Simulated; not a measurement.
**Fe(100) + 1 ML O (top) / vacuum / Fe(100): current against voltage**

Aim: the current through Fe(100) + 1 ML O (top) / vacuum / Fe(100) against voltage, with the density solved under bias.

Calculated with an electronic-structure code; plane-wave DFT, PBE, PAW files, collinear spin; relaxation of a short slab with its outermost layers held, in the first sound run; inputs show where later runs differ.

### Step 1. Starting point

The cell holds 9 atoms: 8 Fe and 1 O. Cell: a = 2.866 Å, b = 2.866 Å, c = 30.071 Å, α = 90.0°, β = 90.0°, γ = 90.0°. It derives from Fe. Vacuum lies along c.

### Step 2. Relaxation of a short slab

The distances at the junction aren't known in advance. A short slab of four layers a side finds them cheaply; its lowest layers are held, and so are the top ones, which fixes the distance between the electrodes.

input.yaml

```yaml
crystal:
  lattice:
    - [2.8665, 0.0, 0.0]
    - [0.0, 2.8665, 0.0]
    - [0.0, 0.0, 30.07073091]
  atoms:
    - { symbol: Fe, position: [0.5, 0.5, 0.1995295697], spin: 3.0 }
    - { symbol: Fe, position: [0.0, 0.0, 0.2471921957], spin: 3.0 }
    - { symbol: Fe, position: [0.5, 0.5, 0.2948548217], spin: 3.0 }
    - { symbol: Fe, position: [0.0, 0.0, 0.3425174476], spin: 3.0 }
    - { symbol: O, position: [0.0, 0.0, 0.4080705902] }
    - { symbol: Fe, position: [0.0, 0.0, 0.5577177675], spin: 3.0 }
    - { symbol: Fe, position: [0.5, 0.5, 0.6053803935], spin: 3.0 }
    - { symbol: Fe, position: [0.0, 0.0, 0.6530430194], spin: 3.0 }
    - { symbol: Fe, position: [0.5, 0.5, 0.7007056454], spin: 3.0 }
magnetization:
  spin_polarized: true
kpoints:
  mp_grid: { grid: [9, 9, 1] }
hamiltonian:
  xc: pbe
scf:
  occupations: { method: fermi_dirac, width: 0.1 }
relax:
  f_tol: 0.03
  max_steps: 80
  constraints: [{ sites: [0, 1, 8, 7] }]
output:
  write_potential: true
  write_density: true
  volumetric_format: npy
```

Command:

```sh
$ dft run input.yaml --threads 4 --pin off --max-ram 15360MiB --backend cpu --events-out ev --progress --plain --runs-dir out
```

Numbers of over 12 decimals in the logs are rounded to 6 here.

What it wrote:

```text
Engine: dft, aarch64-unknown-linux-gnu
Pseudopotentials: kind: paw
Pseudopotential: Fe, paw, valence charge 16, recommended cutoff 420 eV (normal), Fe.paw
Pseudopotential: O, paw, valence charge 6, recommended cutoff 420 eV (normal), O.paw
Functional definition: PBE
  parameter kappa = 0.804
  parameter beta = 0.066725
  exchange = pbe_x(kappa = kappa, mu = beta*pi^2/3)
  correlation = pbe_c(beta = beta)
Crystal: 9 atoms, lattice volume = 247.086 Å³
Basis set: ecut = 420 eV, 4833 PW (Γ), exchange–correlation on 40×40×432 points (8 copies of the dense FFT grid, shifted against one another)
Bands: 95, of which v1, the nominal top of the filled ones, is band 67 counted from 1 (66 counted from 0)
Symmetry: 8 space group operations
Space group: P4mm (ITA 99), of the structure as read, at distance tolerance 6.3e-5 Å
Magnetic group: BNS 99.163 (UNI 823), of the structure as read, at distance tolerance 6.3e-5 Å
k-points: 15 of 81
Non-local potential: Fe, projectors of the file, l = 0: 3, l = 1: 2, l = 2: 3, l = 3: 1
Non-local potential: O, projectors of the file, l = 0: 2, l = 1: 2, l = 2: 1
PAW form: soft (Blöchl's): semilocal exchange-correlation on the pseudo side does not see the compensation charge
PAW one-centre angular grid: Fe, 590 points (default); XC on 64 Gauss nodes
PAW one-centre angular grid: O, 110 points (default); XC on 64 Gauss nodes
Starting moments: Σ|m| = 24 μB on 8 of 9 sites
Initial wavefunctions: pseudopotential atomic-orbital guess
Functional: x = pbe(κ = 0.804, μ = 0.219515), c = pbe(β = 0.066725)
SCF iter   1: F=—  HF=-36404.791774 eV  |F-HF|=—  |Δ(HF+E_count)|=         —  Δρ=5.38e-2 (↑3.68e-2 ↓5.38e-2)  dr2=5.57e1  dr2_m=1.30e0  M=23.200 μB ∫|m|=23.482 μB  β_m=0.30  ethr=3.10e-3  ⟨swp⟩=8.1  Hψ=12834  notcnv=0  defer=92
Mixer restart at iter 1: flushing history
preconditioner: auto → LDOS  [metal: Δε(μ)=0.012 eV  Ē_g=7.316 eV  σ=0.100 eV  W_gap=0.03  n_scr=66 (ndim 8)  ℏωp=19.8 eV  f_vac=0.461  D(μ)=7.36/eV (n_scr^D=50)]
spin=Collinear: LDOS preconditioning applied to the charge; magnetization (m = ρ↑ − ρ↓) channel mixes plain (no charge-response kernel on spin).
SCF iter   2: F=—  HF=-36400.344300 eV  |F-HF|=—  |Δ(HF+E_count)|=    4.45e0  Δρ=2.28e-2 (↑1.64e-2 ↓2.28e-2)  dr2=3.67e0  dr2_m=5.86e-1  M=22.430 μB ∫|m|=23.250 μB  β_m=0.34  ethr=3.10e-3  ⟨swp⟩=3.0  Hψ=5242  notcnv=0  defer=243
SCF iter   3: F=—  HF=-36401.704142 eV  |F-HF|=—  |Δ(HF+E_count)|=    1.36e0  Δρ=1.51e-2 (↑1.04e-2 ↓1.51e-2)  dr2=9.28e-1  dr2_m=2.81e-1  M=22.340 μB ∫|m|=23.301 μB  β_m=0.53  ethr=2.74e-3  ⟨swp⟩=2.2  Hψ=3619  notcnv=0  defer=234
SCF iter   4: F=—  HF=-36403.491050 eV  |F-HF|=—  |Δ(HF+E_count)|=    1.79e0  Δρ=9.65e-3 (↑9.65e-3 ↓5.84e-3)  dr2=3.08e-1  dr2_m=8.90e-2  M=21.707 μB ∫|m|=23.227 μB  β_m=0.50  ethr=6.92e-4  ⟨swp⟩=3.3  Hψ=5141  notcnv=0  defer=217
SCF iter   5: F=—  HF=-36403.575211 eV  |F-HF|=—  |Δ(HF+E_count)|=   8.42e-2  Δρ=5.13e-3 (↑5.05e-3 ↓5.13e-3)  dr2=4.60e-2  dr2_m=4.94e-2  M=21.632 μB ∫|m|=23.293 μB  β_m=0.75  ethr=2.30e-4  ⟨swp⟩=2.2  Hψ=4612  notcnv=0  defer=217
SCF iter   6: F=—  HF=-36403.798027 eV  |F-HF|=—  |Δ(HF+E_count)|=         —  Δρ=7.29e-3 (↑7.29e-3 ↓6.19e-3)  dr2=5.56e-2  dr2_m=9.99e-2  M=21.015 μB ∫|m|=23.379 μB  β_m=0.75  ethr=3.43e-5  ⟨swp⟩=3.1  Hψ=6301  notcnv=0  defer=217
SCF iter   7: F=—  HF=-36403.771849 eV  |F-HF|=—  |Δ(HF+E_count)|=   2.62e-2  Δρ=3.30e-3 (↑3.30e-3 ↓1.53e-3)  dr2=2.95e-2  dr2_m=1.05e-2  M=20.917 μB ∫|m|=23.423 μB  β_m=0.88  ethr=3.43e-5  ⟨swp⟩=2.3  Hψ=4687  notcnv=0  defer=217
SCF iter   8: F=—  HF=-36403.784756 eV  |F-HF|=—  |Δ(HF+E_count)|=   1.29e-2  Δρ=1.55e-3 (↑1.55e-3 ↓5.18e-4)  dr2=2.47e-2  dr2_m=1.61e-3  M=20.944 μB ∫|m|=23.464 μB  β_m=0.89  ethr=2.20e-5  ⟨swp⟩=2.0  Hψ=4701  notcnv=0  defer=217
SCF iter   9: F=—  HF=-36403.785054 eV  |F-HF|=—  |Δ(HF+E_count)|=   2.98e-4  Δρ=1.25e-3 (↑1.25e-3 ↓4.94e-4)  dr2=1.96e-2  dr2_m=4.71e-4  M=20.959 μB ∫|m|=23.475 μB  β_m=0.68  ethr=1.85e-5  ⟨swp⟩=2.0  Hψ=4151  notcnv=0  defer=219
SCF iter  10: F=—  HF=-36403.784123 eV  |F-HF|=—  |Δ(HF+E_count)|=   9.31e-4  Δρ=4.15e-4 (↑4.08e-4 ↓4.15e-4)  dr2=5.83e-3  dr2_m=2.16e-5  M=20.970 μB ∫|m|=23.474 μB  β_m=0.64  ethr=1.46e-5  ⟨swp⟩=1.8  Hψ=3684  notcnv=0  defer=219
SCF iter  11: F=—  HF=-36403.784258 eV  |F-HF|=—  |Δ(HF+E_count)|=   1.34e-4  Δρ=3.19e-4 (↑3.19e-4 ↓1.73e-4)  dr2=2.98e-3  dr2_m=2.49e-5  M=20.983 μB ∫|m|=23.471 μB  β_m=0.82  ethr=4.35e-6  ⟨swp⟩=1.3  Hψ=2862  notcnv=0  defer=219
SCF iter  12: F=—  HF=-36403.784340 eV  |F-HF|=—  |Δ(HF+E_count)|=   8.26e-5  Δρ=1.20e-4 (↑1.20e-4 ↓1.03e-4)  dr2=2.33e-4  dr2_m=5.16e-6  M=20.994 μB ∫|m|=23.469 μB  β_m=0.76  ethr=2.23e-6  ⟨swp⟩=1.7  Hψ=3093  notcnv=0  defer=218
SCF iter  13: F=—  HF=-36403.784326 eV  |F-HF|=—  |Δ(HF+E_count)|=   1.44e-5  Δρ=6.18e-5 (↑4.41e-5 ↓6.18e-5)  dr2=1.37e-5  dr2_m=3.45e-6  M=20.998 μB ∫|m|=23.469 μB  β_m=0.74  ethr=1.74e-7  ⟨swp⟩=2.0  Hψ=3831  notcnv=0  defer=219
SCF iter  14: F=—  HF=-36403.784325 eV  |F-HF|=—  |Δ(HF+E_count)|=   1.03e-6  Δρ=3.55e-5 (↑3.55e-5 ↓2.75e-5)  dr2=2.38e-5  dr2_m=8.72e-7  M=21.000 μB ∫|m|=23.468 μB  β_m=0.74  ethr=1.02e-8  ⟨swp⟩=2.1  Hψ=4057  notcnv=0  defer=219
SCF iter  15: F=-36403.784320 eV  HF=-36403.784325 eV  |F-HF|=5.14e-6  |Δ(HF+E_count)|=   1.50e-8  Δρ=2.48e-5 (↑1.97e-5 ↓2.48e-5)  dr2=5.21e-6  dr2_m=1.20e-7  M=21.000 μB ∫|m|=23.468 μB  ethr=1.02e-8  ⟨swp⟩=9.7  Hψ=20539  notcnv=0
SCF 1 converged in 15 iterations: F = -36403.784320 eV  dr2 = 5.21e-6
  greatest PAW one-centre occupation: 1.003 electrons in one spin orbital (limit 2), on the Fe atom at site 5 (counted from 0), in its partial waves of l = 1
relax step   1: F+E_penalty+E_count = -36403.78431959 eV  Δ(F+E_penalty+E_count) = +0.000e0 eV  max|allowed force component| = 3.767e0 eV/Å  Δτ_max = 0.0000 Å  (15 SCF iters, dr2 threshold 2.25e-5 eV, accepted)
Initial density: handed on by an earlier stage of this run
Starting moments: Σ|m| = 24 μB on 8 of 9 sites; this step starts from the density that it was given
Initial wavefunctions: those handed on with the density
iter 1 solved again at ethr=1.66e-4 eV; its pass at ethr=3.10e-3 eV (dr2=2.22e-1 eV) is discarded
SCF iter   1: F=—  HF=-36404.407578 eV  |F-HF|=—  |Δ(HF+E_count)|=         —  Δρ=1.68e-2 (↑1.68e-2 ↓1.11e-2)  dr2=2.22e-1  dr2_m=4.11e-1  M=20.815 μB ∫|m|=22.691 μB  β_m=0.30  ethr=1.66e-4  ⟨swp⟩=1.2  Hψ=9421  notcnv=0  defer=216
preconditioner: auto → LDOS  [metal: Δε(μ)=0.010 eV  Ē_g=6.727 eV  σ=0.100 eV  W_gap=0.03  n_scr=66 (ndim 8)  ℏωp=19.8 eV  f_vac=0.480  D(μ)=11.29/eV (n_scr^D=94)]
[...]
relax step   4: F+E_penalty+E_count = -36405.14365350 eV  Δ(F+E_penalty+E_count) = -3.314e-1 eV  max|allowed force component| = 8.460e-1 eV/Å  Δτ_max = 0.1647 Å  (8 SCF iters, dr2 threshold 1.00e-4 eV, accepted)
[...]
relax step   5: F+E_penalty+E_count = -36405.16757256 eV  Δ(F+E_penalty+E_count) = -2.392e-2 eV  max|allowed force component| = 5.151e-1 eV/Å  Δτ_max = 0.0714 Å  (8 SCF iters, dr2 threshold 4.47e-5 eV, accepted)
[...]
relax step   6: F+E_penalty+E_count = -36405.17227841 eV  Δ(F+E_penalty+E_count) = -4.706e-3 eV  max|allowed force component| = 4.033e-2 eV/Å  Δτ_max = 0.0277 Å  (9 SCF iters, dr2 threshold 1.66e-5 eV, accepted)
SCF iter   1: F=—  HF=-36405.172295 eV  |F-HF|=—  |Δ(HF+E_count)|=         —  Δρ=2.74e-4 (↑2.74e-4 ↓2.11e-4)  dr2=4.11e-4  dr2_m=1.00e-4  M=20.062 μB ∫|m|=20.947 μB  β_m=0.65  ethr=4.69e-6  ⟨swp⟩=2.1  Hψ=4899  notcnv=0  defer=231
preconditioner: auto → LDOS  [metal: Δε(μ)=0.001 eV  Ē_g=6.904 eV  σ=0.100 eV  W_gap=0.00  n_scr=16 (ndim 8)  ℏωp=19.8 eV  f_vac=0.492  D(μ)=11.91/eV (n_scr^D=104)]
spin=Collinear: LDOS preconditioning applied to the charge; magnetization (m = ρ↑ − ρ↓) channel mixes plain (no charge-response kernel on spin).
SCF iter   2: F=—  HF=-36405.172296 eV  |F-HF|=—  |Δ(HF+E_count)|=   1.15e-6  Δρ=8.21e-5 (↑8.21e-5 ↓7.85e-5)  dr2=1.01e-4  dr2_m=8.35e-6  M=20.066 μB ∫|m|=20.950 μB  β_m=0.52  ethr=3.07e-7  ⟨swp⟩=1.5  Hψ=3479  notcnv=0  defer=232
SCF iter   3: F=—  HF=-36405.172304 eV  |F-HF|=—  |Δ(HF+E_count)|=   8.10e-6  Δρ=7.31e-5 (↑7.31e-5 ↓3.22e-5)  dr2=1.39e-5  dr2_m=3.83e-6  M=20.065 μB ∫|m|=20.949 μB  β_m=0.44  ethr=7.52e-8  ⟨swp⟩=2.0  Hψ=3857  notcnv=0  defer=231
SCF iter   4: F=—  HF=-36405.172301 eV  |F-HF|=—  |Δ(HF+E_count)|=   2.49e-6  Δρ=2.43e-5 (↑2.43e-5 ↓1.45e-5)  dr2=2.27e-6  dr2_m=7.43e-7  M=20.066 μB ∫|m|=20.950 μB  β_m=0.65  ethr=1.03e-8  ⟨swp⟩=2.3  Hψ=4256  notcnv=0  defer=232
SCF iter   5: F=—  HF=-36405.172302 eV  |F-HF|=—  |Δ(HF+E_count)|=   1.20e-6  Δρ=1.07e-5 (↑1.07e-5 ↓9.91e-6)  dr2=1.02e-6  dr2_m=7.66e-8  M=20.066 μB ∫|m|=20.950 μB  β_m=0.57  ethr=1.69e-9  ⟨swp⟩=2.3  Hψ=4757  notcnv=0  defer=231
SCF iter   6: F=—  HF=-36405.172303 eV  |F-HF|=—  |Δ(HF+E_count)|=   2.51e-8  Δρ=5.16e-6 (↑4.64e-6 ↓5.16e-6)  dr2=1.30e-7  dr2_m=3.20e-8  M=20.066 μB ∫|m|=20.950 μB  β_m=0.63  ethr=7.62e-10  ⟨swp⟩=2.0  Hψ=3831  notcnv=0  defer=232
SCF iter   7: F=—  HF=-36405.172303 eV  |F-HF|=—  |Δ(HF+E_count)|=   2.28e-8  Δρ=4.89e-6 (↑4.89e-6 ↓3.37e-6)  dr2=1.33e-7  dr2_m=2.98e-8  M=20.066 μB ∫|m|=20.950 μB  β_m=0.70  ethr=9.73e-11  ⟨swp⟩=2.0  Hψ=3975  notcnv=0  defer=231
SCF iter   8: F=—  HF=-36405.172303 eV  |F-HF|=—  |Δ(HF+E_count)|=   9.90e-9  Δρ=2.76e-6 (↑2.76e-6 ↓1.12e-6)  dr2=8.27e-8  dr2_m=4.30e-9  M=20.066 μB ∫|m|=20.950 μB  β_m=0.63  ethr=9.73e-11  ⟨swp⟩=2.0  Hψ=3929  notcnv=0  defer=231
SCF iter   9: F=-36405.172302 eV  HF=-36405.172303 eV  |F-HF|=6.06e-8  |Δ(HF+E_count)|=   1.62e-9  Δρ=2.00e-6 (↑2.00e-6 ↓1.91e-6)  dr2=6.41e-8  dr2_m=1.80e-9  M=20.066 μB ∫|m|=20.950 μB  ethr=6.17e-11  ⟨swp⟩=7.4  Hψ=16630  notcnv=0
SCF 7 converged in 9 iterations: F = -36405.172302 eV  dr2 = 6.41e-8
relax step   7: F+E_penalty+E_count = -36405.17230249 eV  Δ(F+E_penalty+E_count) = -2.409e-5 eV  max|allowed force component| = 3.383e-3 eV/Å  Δτ_max = 0.0028 Å  (9 SCF iters, accepted)
NSCF: frozen V_eff on 15 k-points
the band table was solved once a step of the walk had ended and its energy, with any forces and stress, was formed, with the checks that follow a solve (15157 applications of the Hamiltonian). They found nothing against the state; the energy, forces and stress were not computed again (output.eigenvalues in the input reference)
WARN: The output density's exchange-correlation potential varies sharply where the density is thin. Do not read a vacuum level from v_tot or v_xc, or from such a field of the output density. On a cell that repeats whose density bears no net charge and no dipole along the vacuum's axis use v_es (v_loc + v_h of the components); under efield.dipole_correction with no amplitude use v_es + v_field, which holds any externa [...]
an SCF from antiferromagnetic starting moments (-3.04, -3.00, -3.00, -3.00, 0.00, 3.04, 3.00, 3.00, 3.04 Bohr magnetons, atom by atom) was not made, so that it is not known whether that order lies lower: the deck asks for what bars it, or types moments that do (magnetization.spin_polarized, in the input reference, names some of the keys), or the run goes by scf.lower_state_search: light, the default, which as a rule tries one only behind a close that has lost an order of both signs, or on which an open d or half-filled 4f shell of a PAW file has lost a moment that was set nearer to Hund's than to what is left; [rest of the remark cut]
SCF converged after 9 iterations
Magnetization: 20.0664 μB (77.0332 up, 56.9668 down)
Absolute magnetization: 20.9559 μB (∫|ρ↑−ρ↓|, with the PAW one-centre terms)
Spin contamination: 0.3939 ħ² per cell (⟨S²⟩ above its minimum at these occupations)
Per-site moments (μB) at R_I (Å): [(2.971981, 1.024016), (2.432210, 1.024016), (2.154091, 0.999518), (1.108331, 0.649327), (0.046756, 0.649327), (2.957045, 1.009830), (2.444523, 1.009830), (2.513919, 1.024016), (2.965616, 1.024016)]
Free energy (F): -36405.172302 eV
Harris-Foulkes:  -36405.172303 eV  (|F-HF|=6.06e-8)
Internal energy: -36404.791204 eV  (E = F + TS)
E sigma→0 (E₀):  -36404.981753 eV
Entropy (-TS):   -0.381099 eV (-42.344 meV/atom)
Fermi energy:    4.673238 eV
--- Per-component energies (eV) ---
  E_band       = -3513.198013
  E_kinetic    = 2954.594653
  E_local      = -176204.460984  (includes V_loc(G=0)·N_el)
  E_nonlocal   = 1815.697523
  E_hartree    = 85827.384818
  E_xc         = -1003.494042
  E_vxc        = -1290.188040  (∫ρ·V_xc dr)
  E_paw        = -11098.611817  (= ΣΔE_a)
  E_vpaw       = -2443.628919  (= ΣTr[D̂ρ^β])
  E_aug_tail   = 0.008670  (compensation charges beyond the density's cutoff)
  E_ewald      = 61304.089975
  E_smearing   = -0.381099  (= −TS)
  E_closure    = -0.000000  (closes the sum)
  Σ components = -36405.172302   (vs F -36405.172302, Δ=0.00e0)
--- Forces (eV/Å), atoms counted from 1 ---
  atom   1  Fe    -0.00000000     0.00000000     0.37683035
  atom   2  Fe     0.00000000     0.00000000    -0.34568963
  atom   3  Fe     0.00000000     0.00000000     0.00338302
  atom   4  Fe    -0.00000000     0.00000000     0.00080966
  atom   5  O      0.00000000     0.00000000     0.00121471
  atom   6  Fe     0.00000000     0.00000000     0.00006089
  atom   7  Fe    -0.00000000     0.00000000     0.00089303
  atom   8  Fe     0.00000000     0.00000000     0.32877730
  atom   9  Fe     0.00000000     0.00000000    -0.36624522
  max |Σ_I F_I| component: 3.41e-5 eV/Å
--- Band table (eV; the first three rows and the last of 30) ---
  k-point 0 ↑: bands = [... 63 lower, 2.8365, 2.8782, 2.8782, 2.8821, 3.0354, 3.1007, 3.5471, 3.6489, ... 24 higher]
  k-point 1 ↑: bands = [... 63 lower, 2.9503, 3.0051, 3.0136, 3.1003, 3.1386, 3.1483, 3.4012, 3.4846, ... 24 higher]
  k-point 2 ↑: bands = [... 63 lower, 3.0570, 3.0717, 3.1521, 3.2068, 3.2299, 3.2831, 3.3281, 3.3338, ... 24 higher]
  k-point 14 ↓: bands = [... 63 lower, 6.0007, 6.0939, 6.1117, 6.2122, 6.3640, 6.5058, 6.5245, 6.5408, ... 24 higher]
--- Relaxed structure (7 steps of the walk, 7 accepted, 0 SCFs on fresh bases) ---
  F+E_penalty+E_count = -36405.17230249 eV   max|allowed force component| = 3.383e-3 eV/Å
  atoms:
    - { symbol: Fe, position: [0.5, 0.5, 0.1995295697] }
    - { symbol: Fe, position: [0.0, 0.0, 0.247192] }
    - { symbol: Fe, position: [0.5, 0.5, 0.295677] }
    - { symbol: Fe, position: [0, 0.0, 0.339831] }
    - { symbol: O, position: [0, 0.0, 0.392179] }
    - { symbol: Fe, position: [0, 0.0, 0.558427] }
    - { symbol: Fe, position: [0.5, 0.5, 0.604080] }
    - { symbol: Fe, position: [0.0, 0.0, 0.6530430194] }
    - { symbol: Fe, position: [0.5, 0.5, 0.700706] }
```

It took 2.4 min on 4 threads of Arm Neoverse V2, shared host; peak memory 1.1 GiB.

The steps of the relaxation:

```
step  energy less that of the first step (eV)  largest force component (eV/Å)
   1                                   0.0000                          3.7674
   2                                  -0.6422                          4.3754
   3                                  -1.0279                          6.4023
   4                                  -1.3593                          0.8460
   5                                  -1.3833                          0.5151
   6                                  -1.3880                          0.0403
   7                                  -1.3880                          0.0034
```

Forces are held to the 8 operations that the run works with; a distortion that breaks them can't arise in this run.

The atoms that moved most (Å):

```
atom     dx     dy      dz  length
  O5  0.000  0.000  -0.478   0.478
 Fe4  0.000  0.000  -0.081   0.081
 Fe7  0.000  0.000  -0.039   0.039
 Fe3  0.000  0.000   0.025   0.025
 Fe6  0.000  0.000   0.021   0.021
```

Numbers from this step:

```yaml
free_energy: -36405.1723 eV
energy_at_zero_smearing: -36404.9818 eV
fermi_energy: 4.673 eV
magnetization: 20.07 μB
absolute_magnetization: 20.96 μB
```

The largest force component on a free atom ends at 0.0034 eV/Å, under the tolerance of 0.03, after 7 steps.

(Continued in part 2 of 3.)

[Logs are printed without paths, hosts, clocks, repeated set-up lines and the standing remarks that a program may print on its own settings, such as how far it seeks lower states.]

[Hosts, paths, dates, database ids (printed as entryN), source tags and the programs' standing remarks are cut or masked in the printed files.]
